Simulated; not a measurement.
# La on Au(100): change of the work function, part 4 of 5

Aim: the work function of Au(100) at several coverages of La (hollow site), and the dipole that each adsorbate carries.

Plane-wave DFT, LDA, built-in PAW.

So far, work function, upper face (eV): step 2 (the clean slab) 5.42; step 3 (17 atoms, coverage 0.25 ML, cell 2x2) 2.25; step 4 (18 atoms, coverage 0.5 ML, cell 2x2) 2.94.

**6. The slab at 0.25 ML, atoms frozen**

This step: plane-wave DFT, LDA, built-in PAW.

System of this step: La/Au(100). The cell holds 17 atoms: 16 Au and 1 La. Cell: a = 5.770 Å, b = 5.770 Å, c = 26.956 Å, α = 90.0°, β = 90.0°, γ = 90.0°. Vacuum lies along c.

To see where the charge goes, the covered slab, the bare substrate and the adsorbate layer are each run at the same frozen positions and on the same grid.

input.yaml reads:

```yaml
crystal:
  lattice:
    - [5.7699913344, 0.0, 0.0]
    - [0.0, 5.7699913344, 0.0]
    - [0.0, 0.0, 26.9558748556]
  atoms:
    - { symbol: Au, position: [0.25, 0.25, 0.3338789799] }
    - { symbol: Au, position: [0.0, 0.0, 0.4095582154] }
    - { symbol: Au, position: [0.25, 0.25, 0.4861309024] }
    - { symbol: Au, position: [-0.0113919403, -0.0113919403, 0.559571467] }
    - { symbol: Au, position: [0.25, 0.75, 0.3338789799] }
    - { symbol: Au, position: [0.0, 0.5, 0.4095582154] }
    - { symbol: Au, position: [0.25, 0.75, 0.4836178746] }
    - { symbol: Au, position: [-0.0113919403, 0.5113919403, 0.559571467] }
    - { symbol: Au, position: [0.75, 0.25, 0.3338789799] }
    - { symbol: Au, position: [0.5, 0.0, 0.4095582154] }
    - { symbol: Au, position: [0.75, 0.25, 0.4836178746] }
    - { symbol: Au, position: [0.5113919403, -0.0113919403, 0.559571467] }
    - { symbol: Au, position: [0.75, 0.75, 0.3338789799] }
    - { symbol: Au, position: [0.5, 0.5, 0.4095582154] }
    - { symbol: Au, position: [0.75, 0.75, 0.4805250919] }
    - { symbol: Au, position: [0.5113919403, 0.5113919403, 0.559571467] }
    - { symbol: La, position: [0.25, 0.25, 0.6280306248] }
kpoints:
  mp_grid: { grid: [5, 5, 1] }
hamiltonian:
  xc: lda
scf:
  occupations: { method: fermi_dirac, width: 0.1 }
  convergence: { dr2_threshold: 1.0e-08 }
efield:
  axis: 3
  dipole_correction: true
  ramp_position: 0.97
  ramp_width: 0.06
output:
  write_potential: true
  write_density: true
  volumetric_format: npy
```

Command:

```
$ dft run input.yaml --threads 4 --pin off --max-ram 12288MiB --backend cpu --events-out ev --progress --plain --runs-dir out
```

Numbers of over 12 decimals in the logs are rounded to 6 here.

The log of the run:

```text
[...]
Crystal: 17 atoms, lattice volume = 897.437 Å³
Basis set: ecut = 420 eV, 17583 PW (Γ)
Bands: 189, of which v1, the nominal top of the filled ones, is band 158 counted from 1 (157 counted from 0)
Symmetry: 8 space group operations
[...]
k-points: 6 of 25
[...]
SCF iter   1: F=—  HF=-211911.173183 eV  |F-HF|=—  |Δ(HF+E_count)|=         —  Δρ=5.31e-3  dr2=2.00e0  ethr=1.77e-3  p=0.476 e·Å  D=9.59e-2 V/Å  ΔV_dip=-2.59 eV  dr2_dipole=9.44e-1  V_vac-E_F(+/−)=2.41/5.00 eV  ⟨swp⟩=7.8  Hψ=4618  notcnv=0  defer=13
[...]
SCF iter  10: F=-211911.077518 eV  HF=-211911.077518 eV  |F-HF|=2.74e-9  |Δ(HF+E_count)|=   1.75e-9  Δρ=3.15e-7  dr2=3.67e-9  ethr=3.17e-12  p=0.596 e·Å  D=1.20e-1 V/Å  ΔV_dip=-3.24 eV  dr2_dipole=5.60e-10  V_vac-E_F(+/−)=2.25/5.49 eV  ⟨swp⟩=17.2  Hψ=3703  notcnv=0
SCF 1 converged in 10 iterations: F = -211911.077518 eV  dr2 = 3.67e-9
[...]
SCF converged after 10 iterations
Free energy (F): -211911.077518 eV
[...]
Internal energy: -211910.836379 eV  (E = F + TS)
E sigma→0 (E₀):  -211910.956949 eV
Entropy (-TS):   -0.241138 eV (-14.185 meV/atom)
Fermi energy:    4.150138 eV
Dipole field:    D = 0.120154 V/Å  (p = 0.595912 e·Å, saw-weighted, corrected)
Work function:   Φ+ = 2.2535 eV   Φ− = 5.4924 eV
[...]
--- Band table (eV; the first three rows and the last of 6) ---
  k-point 0: bands = [... 154 lower, 3.5564, 3.5927, 3.9500, 3.9575, 4.2692, 4.2692, 4.6064, 4.7836, ... 27 higher]
  k-point 1: bands = [... 154 lower, 3.7141, 3.8499, 3.9037, 4.2517, 4.6052, 4.7049, 4.9049, 4.9240, ... 27 higher]
  k-point 2: bands = [... 154 lower, 4.1688, 4.1909, 4.2122, 4.5050, 4.5683, 4.8542, 4.9490, 4.9964, ... 27 higher]
  k-point 5: bands = [... 154 lower, 2.4693, 3.0184, 3.1781, 3.7461, 3.9569, 4.5680, 5.0661, 5.1338, ... 27 higher]
```

It took 23 s on 4 threads of Intel Xeon 6975P-C (Granite Rapids), shared host; peak memory 3.4 GiB.

In the SCF lines HF is the Harris–Foulkes energy and dr2 the Hartree energy of the density residual, in eV; the loop may stop once dr2 is under the threshold and the program's other checks hold. Hψ counts applications of the Hamiltonian.

Numbers from this step:

```
energy at zero smearing        : -211910.9569 eV
work function, upper face      : 2.253 eV
work function, lower face      : 5.492 eV
dipole along the normal        : 0.5959 e·Å
step between the vacuum levels : -3.239 eV
```

The work function of the upper face is 2.25 eV.

**7. The substrate of the 0.25 ML cell alone**

System of this step: La/Au(100), substrate alone, atoms held. The cell holds 16 atoms: 16 Au. Cell: a = 5.770 Å, b = 5.770 Å, c = 26.956 Å, α = 90.0°, β = 90.0°, γ = 90.0°. Vacuum lies along c.

The second part, atoms unmoved.

input.yaml, as its differences from that of step 6:

```diff
@@ -22,3 +22,2 @@
     - { symbol: Au, position: [0.5113919403, 0.5113919403, 0.559571467] }
-    - { symbol: La, position: [0.25, 0.25, 0.6280306248] }
 kpoints:
```

The log of the run:

```text
[...]
Crystal: 16 atoms, lattice volume = 897.437 Å³
Basis set: ecut = 420 eV, 17583 PW (Γ)
Bands: 183, of which v1, the nominal top of the filled ones, is band 152 counted from 1 (151 counted from 0)
Symmetry: 8 space group operations
[...]
k-points: 6 of 25
[...]
SCF iter   1: F=—  HF=-205833.366238 eV  |F-HF|=—  |Δ(HF+E_count)|=         —  Δρ=5.57e-3  dr2=1.02e0  ethr=1.77e-3  p=-0.000 e·Å  D=-4.60e-5 V/Å  ΔV_dip=0.00 eV  dr2_dipole=3.74e-5  V_vac-E_F(+/−)=5.10/5.10 eV  ⟨swp⟩=8.0  Hψ=4852  notcnv=0  defer=43
[...]
SCF iter   9: F=-205833.249499 eV  HF=-205833.249499 eV  |F-HF|=1.71e-8  |Δ(HF+E_count)|=   1.47e-8  Δρ=7.31e-7  dr2=2.68e-9  ethr=3.29e-12  p=-0.001 e·Å  D=-2.55e-4 V/Å  ΔV_dip=0.01 eV  dr2_dipole=1.03e-13  V_vac-E_F(+/−)=5.47/5.47 eV  ⟨swp⟩=42.8  Hψ=5759  notcnv=0
SCF 1 converged in 9 iterations: F = -205833.249499 eV  dr2 = 2.68e-9
[...]
SCF converged after 9 iterations
Free energy (F): -205833.249499 eV
[...]
Internal energy: -205833.073808 eV  (E = F + TS)
E sigma→0 (E₀):  -205833.161654 eV
Entropy (-TS):   -0.175692 eV (-10.981 meV/atom)
Fermi energy:    2.313418 eV
Dipole field:    D = -0.000255 V/Å  (p = -0.001263 e·Å, saw-weighted, corrected)
Work function:   Φ+ = 5.4727 eV   Φ− = 5.4659 eV
[...]
--- Band table (eV; the first three rows and the last of 6) ---
  k-point 0: bands = [... 148 lower, 2.0937, 2.1048, 2.1049, 2.1049, 2.4099, 2.4099, 2.4163, 2.4369, ... 27 higher]
  k-point 1: bands = [... 148 lower, 0.9366, 2.2330, 2.3487, 2.3539, 2.4546, 2.8855, 2.8906, 3.9548, ... 27 higher]
  k-point 2: bands = [... 148 lower, 0.7607, 1.4634, 2.7540, 2.7657, 3.1438, 3.2886, 3.3010, 3.8800, ... 27 higher]
  k-point 5: bands = [... 148 lower, 0.5708, 0.9024, 0.9082, 1.6126, 1.7277, 2.4860, 2.4954, 3.3072, ... 27 higher]
```

It took 23 s on 4 threads; peak memory 3.2 GiB.

Numbers from this step:

```yaml
energy_at_zero_smearing: -205833.1617 eV
work_function_upper_face: 5.473 eV
dipole_along_the_normal: -0.001263 e·Å
```

The work function of the upper face is 5.47 eV.

**8. The adsorbate layer of the 0.25 ML cell alone**

System of this step: La/Au(100), adsorbate layer alone, atoms held. The cell holds 1 atom: 1 La. Cell: a = 5.770 Å, b = 5.770 Å, c = 26.956 Å, α = 90.0°, β = 90.0°, γ = 90.0°. Vacuum lies along c.

The third part; a free layer of atoms may carry a moment, so spin is on.

input.yaml, the sections that differ from step 7:

```yaml
crystal:
  lattice:
    - [5.7699913344, 0.0, 0.0]
    - [0.0, 5.7699913344, 0.0]
    - [0.0, 0.0, 26.9558748556]
  atoms:
    - { symbol: La, position: [0.25, 0.25, 0.6280306248], spin: 1.0 }
magnetization:
  spin_polarized: true
# kpoints, hamiltonian, scf, efield, output: as in step 7
```

The log of the run:

```text
[...]
Crystal: 1 atoms, lattice volume = 897.437 Å³
Basis set: ecut = 420 eV, 17583 PW (Γ)
Bands: 10, of which v1, the nominal top of the filled ones, is band 6 counted from 1 (5 counted from 0)
Symmetry: 8 space group operations
k-points: 6 of 25
[...]
Starting moments: Σ|m| = 1 μB on 1 of 1 site
[...]
SCF iter   1: F=—  HF=-6072.802169 eV  |F-HF|=—  |Δ(HF+E_count)|=         —  Δρ=3.85e-2 (↑3.85e-2 ↓7.21e-3)  dr2=2.33e1  dr2_m=2.03e0  M=1.802 μB ∫|m|=1.802 μB  β_m=0.37  ethr=3.10e-3  p=0.000 e·Å  D=2.51e-9 V/Å  ΔV_dip=-0.00 eV  dr2_dipole=1.73e-11  V_vac-E_F(+/−)=4.26/4.26 eV  ⟨swp⟩=7.0  Hψ=2832  notcnv=0
[...]
automatic band count: the SCF goes on with 14 bands, as 10 were too few: the levels above may hold too much charge
[...]
spin=Collinear: LDOS preconditioning applied to the charge; magnetization (m = ρ↑ − ρ↓) channel mixes plain (no charge-response kernel on spin).
SCF iter   2: F=—  HF=-6072.107304 eV  |F-HF|=—  |Δ(HF+E_count)|=   6.95e-1  Δρ=2.07e-2 (↑2.07e-2 ↓4.93e-3)  dr2=7.65e0  dr2_m=5.18e-1  M=1.716 μB ∫|m|=1.716 μB  β_m=0.48  ethr=3.10e-3  p=-0.000 e·Å  D=-2.82e-5 V/Å  ΔV_dip=0.00 eV  dr2_dipole=7.78e-7  V_vac-E_F(+/−)=3.91/3.91 eV  ⟨swp⟩=3.0  Hψ=501  notcnv=0
density mixer auto → msr1: a metal under ldos (density of states about μ 5.89 of a free-electron gas's, 38 screened modes)
SCF iter   3: F=—  HF=-6071.696280 eV  |F-HF|=—  |Δ(HF+E_count)|=   4.11e-1  Δρ=9.22e-3 (↑6.66e-3 ↓9.22e-3)  dr2=2.94e-1  dr2_m=5.09e-1  M=1.266 μB ∫|m|=1.266 μB  β_m=0.74  ethr=3.10e-3  p=0.000 e·Å  D=3.46e-5 V/Å  ΔV_dip=-0.00 eV  dr2_dipole=5.38e-7  V_vac-E_F(+/−)=3.46/3.46 eV  ⟨swp⟩=3.0  Hψ=458  notcnv=0
[...]
SCF iter  20: F=-6071.800658 eV  HF=-6071.800658 eV  |F-HF|=9.09e-12  |Δ(HF+E_count)|=  4.64e-11  Δρ=1.97e-8 (↑1.97e-8 ↓9.91e-9)  dr2=4.15e-12  dr2_m=1.18e-12  M=1.229 μB ∫|m|=1.229 μB  ethr=1.00e-12  p=0.000 e·Å  D=4.14e-8 V/Å  ΔV_dip=-0.00 eV  dr2_dipole=5.02e-17  V_vac-E_F(+/−)=3.17/3.17 eV  ⟨swp⟩=1.0  Hψ=576  notcnv=0
SCF 1 converged in 20 iterations: F = -6071.800658 eV  dr2 = 4.15e-12
[...]
at 1 of the mixer's solves, the last at iteration 4, it left a direction of its history that read negative out of its fit and stepped the other way along it
[...]
SCF converged after 20 iterations
an eigenvalue changed by more than its tolerance at an iteration that met the thresholds in force, so the SCF went on 1 time: the last check found none over its tolerance
Magnetization: 1.2289 μB (6.1144 up, 4.8856 down)
Absolute magnetization: 1.2289 μB (∫|ρ↑−ρ↓|, with the PAW one-centre terms)
[...]
Per-site moments (μB) at R_I (Å): [(1.083340, 2.38012142544)]
Free energy (F): -6071.800658 eV
[...]
Internal energy: -6071.468458 eV  (E = F + TS)
E sigma→0 (E₀):  -6071.634558 eV
Entropy (-TS):   -0.332200 eV (-332.200 meV/atom)
Fermi energy:    -2.451330 eV
Dipole field:    D = 0.000000 V/Å  (p = 0.000000 e·Å, saw-weighted, corrected)
Work function:   Φ+ = 3.1693 eV   Φ− = 3.1693 eV
[...]
--- Band table (eV; the first three rows and the last of 12) ---
  k-point 0 ↑: bands = [... 2 lower, -20.8497, -20.8497, -3.8598, -2.6315, -2.4176, -2.1462, -2.1351, -2.1281, ... 12 higher]
  k-point 1 ↑: bands = [... 2 lower, -20.8518, -20.8496, -3.6677, -2.5410, -2.3822, -2.2214, -2.1403, -2.1298, ... 12 higher]
  k-point 2 ↑: bands = [... 2 lower, -20.8551, -20.8493, -3.2923, -2.3939, -2.3861, -2.1728, -2.1404, -2.1289, ... 12 higher]
  k-point 5 ↓: bands = [... 2 lower, -20.5094, -20.5094, -2.2312, -2.0693, -1.9243, -1.9054, -1.8845, -1.8748, ... 12 higher]
```

Elapsed: 9.6 s, on 4 threads; peak memory 1.2 GiB; 33 s of CPU time.

Numbers from this step:

```yaml
energy_at_zero_smearing: -6071.6346 eV
total_moment: 1.229 μB
site_moments: 1.083 μB
work_function_upper_face: 3.169 eV
dipole_along_the_normal: 1.83e-7 e·Å
```

Site moment by atom:

```
atom  site moment (μB)
 La1              1.08
```

The free layer carries a moment of 1.2 μB a cell.

**9. Density difference at 0.25 ML**

This step: plane-wave DFT, LDA, built-in PAW; density difference on adsorption.

The densities of the parts are taken from that of the whole and averaged over planes; the first moment of what is left gives the step in the potential.

Numbers from this step:

| Quantity | Value |
| --- | --- |
| largest charge moved | 0.01089 e/Å² |
| potential step from the moved charge | -3.246 eV |

The electron density difference oscillates, so the rows of the table below give means over windows of 1 Å about each position, cut where the curve ends. Its maxima inside the range that stand out by 2 % of the span (Å: e/Å³): 11.4: 3.2e-4, 13.6: 0.00308, 16.0: 0.0204, 17.7: -0.00154. Its minima: 10.2: -3.8e-4, 12.5: -7.4e-4, 14.5: -0.00839, 17.0: -0.00672, 18.4: -0.00495.

Planar mean, whole system less its parts. Table of electron density difference by z; means over each step:

z (Å), electron density difference (e/Å³) and a bar from the least value:
```
        4     0.0000 ######
        5     0.0000 ######
        6     0.0000 ######
        7     0.0000 ######
        8     0.0001 ######
        9     0.0000 ######
       10    -0.0001 ######
       11     0.0001 ######
       12    -0.0001 ######
       13     0.0012 ########
       14    -0.0023 ##
       15    -0.0029 #
       16     0.0139 ##############################
       17    -0.0030 #
       18    -0.0034 
       19    -0.0031 
       20    -0.0006 #####
       21     0.0000 ######
       22     0.0000 ######
       23     0.0000 ######
       24     0.0000 ######
```

Planar mean, whole system less its parts. The electrons moved below z by z:

```
z (Å)  electrons moved below z (e/Å²)
    5                         -9.4e-7
    6                         -7.2e-6
    7                         -3.4e-5
    8                         -1.4e-5
    9                          2.7e-5
   10                          8.7e-5
   11                          4.6e-6
   12                          1.5e-4
   13                          4.4e-4
   14                         0.00188
   15                        -0.00403
   16                         0.00343
   17                         0.00894
   18                         0.00572
   19                         0.00148
   20                          1.2e-4
   21                         -2.1e-5
   22                         -1.1e-5
   23                         -3.3e-6
   24                         -9.8e-7
```

**10. A changed input**

This step: plane-wave DFT, LDA, built-in PAW.

System of this step: La/Au(100). The cell holds 18 atoms: 16 Au and 2 La. Cell: a = 5.770 Å, b = 5.770 Å, c = 26.956 Å, α = 90.0°, β = 90.0°, γ = 90.0°. Vacuum lies along c.

An input spoilt on purpose, to show how the run answers: it repeats the earlier run at 0.5 ML with efield.axis from 3 to 0, and scf.max_iter set to 100.

input.yaml reads:

```yaml
crystal:
  lattice:
    - [5.7699913344, 0.0, 0.0]
    - [0.0, 5.7699913344, 0.0]
    - [0.0, 0.0, 26.9558748556]
  atoms:
    - { symbol: Au, position: [0.25, 0.25, 0.3338789799] }
    - { symbol: Au, position: [0.0, 0.0, 0.4095582154] }
    - { symbol: Au, position: [0.25, 0.25, 0.4834131975] }
    - { symbol: Au, position: [0.0, 0.0, 0.556014038] }
    - { symbol: Au, position: [0.25, 0.75, 0.3338789799] }
    - { symbol: Au, position: [0.0, 0.5, 0.4095582154] }
    - { symbol: Au, position: [0.25, 0.75, 0.4834131975] }
    - { symbol: Au, position: [0.0, 0.5, 0.556014038] }
    - { symbol: Au, position: [0.75, 0.25, 0.3338789799] }
    - { symbol: Au, position: [0.5, 0.0, 0.4095582154] }
    - { symbol: Au, position: [0.75, 0.25, 0.4834131975] }
    - { symbol: Au, position: [0.5, 0.0, 0.556014038] }
    - { symbol: Au, position: [0.75, 0.75, 0.3338789799] }
    - { symbol: Au, position: [0.5, 0.5, 0.4095582154] }
    - { symbol: Au, position: [0.75, 0.75, 0.4834131975] }
    - { symbol: Au, position: [0.5, 0.5, 0.556014038] }
    - { symbol: La, position: [0.25, 0.25, 0.6661210201] }
    - { symbol: La, position: [0.75, 0.75, 0.6661210201] }
kpoints:
  mp_grid: { grid: [5, 5, 1] }
hamiltonian:
  xc: lda
scf:
  occupations: { method: fermi_dirac, width: 0.1 }
  convergence: { dr2_threshold: 1.0e-08 }
  max_iter: 100
efield:
  axis: 0
  dipole_correction: true
  ramp_position: 0.97
  ramp_width: 0.06
relax:
  f_tol: 0.02
  max_steps: 60
  constraints: [{ sites: [0, 1, 4, 5, 8, 9, 12, 13] }]
output:
  bader: true
  dos: { projected: true, e_range: [-8, 4] }
  write_potential: true
  write_density: true
  volumetric_format: npy
```

The log of the run:

```text
Error: invalid value for `efield.axis`: must be in [1, 3]; got 0
```

It took 0.02 s on 4 threads; peak memory 0.041 GiB.

The program refused the input before any cycle.

The program's message: “Error: invalid value for `efield.axis`: must be in [1, 3]; got 0”

The fault put into the input: an axis of 0, outside the range 1 to 3.

[end of part 4 of 5]

[Logs are printed without paths, hosts, clocks, repeated set-up lines and the standing remarks that a program may print on its own settings, such as how far it seeks lower states.]

[Hosts, paths, dates, database ids (printed as entryN), source tags and the programs' standing remarks are cut or masked in the printed files.]

[Maps of the electrostatic potential energy from the program leave out the sawtooth potential of an applied field or a dipole correction, so their vacuum need not be flat; planar profiles and work functions include it.]
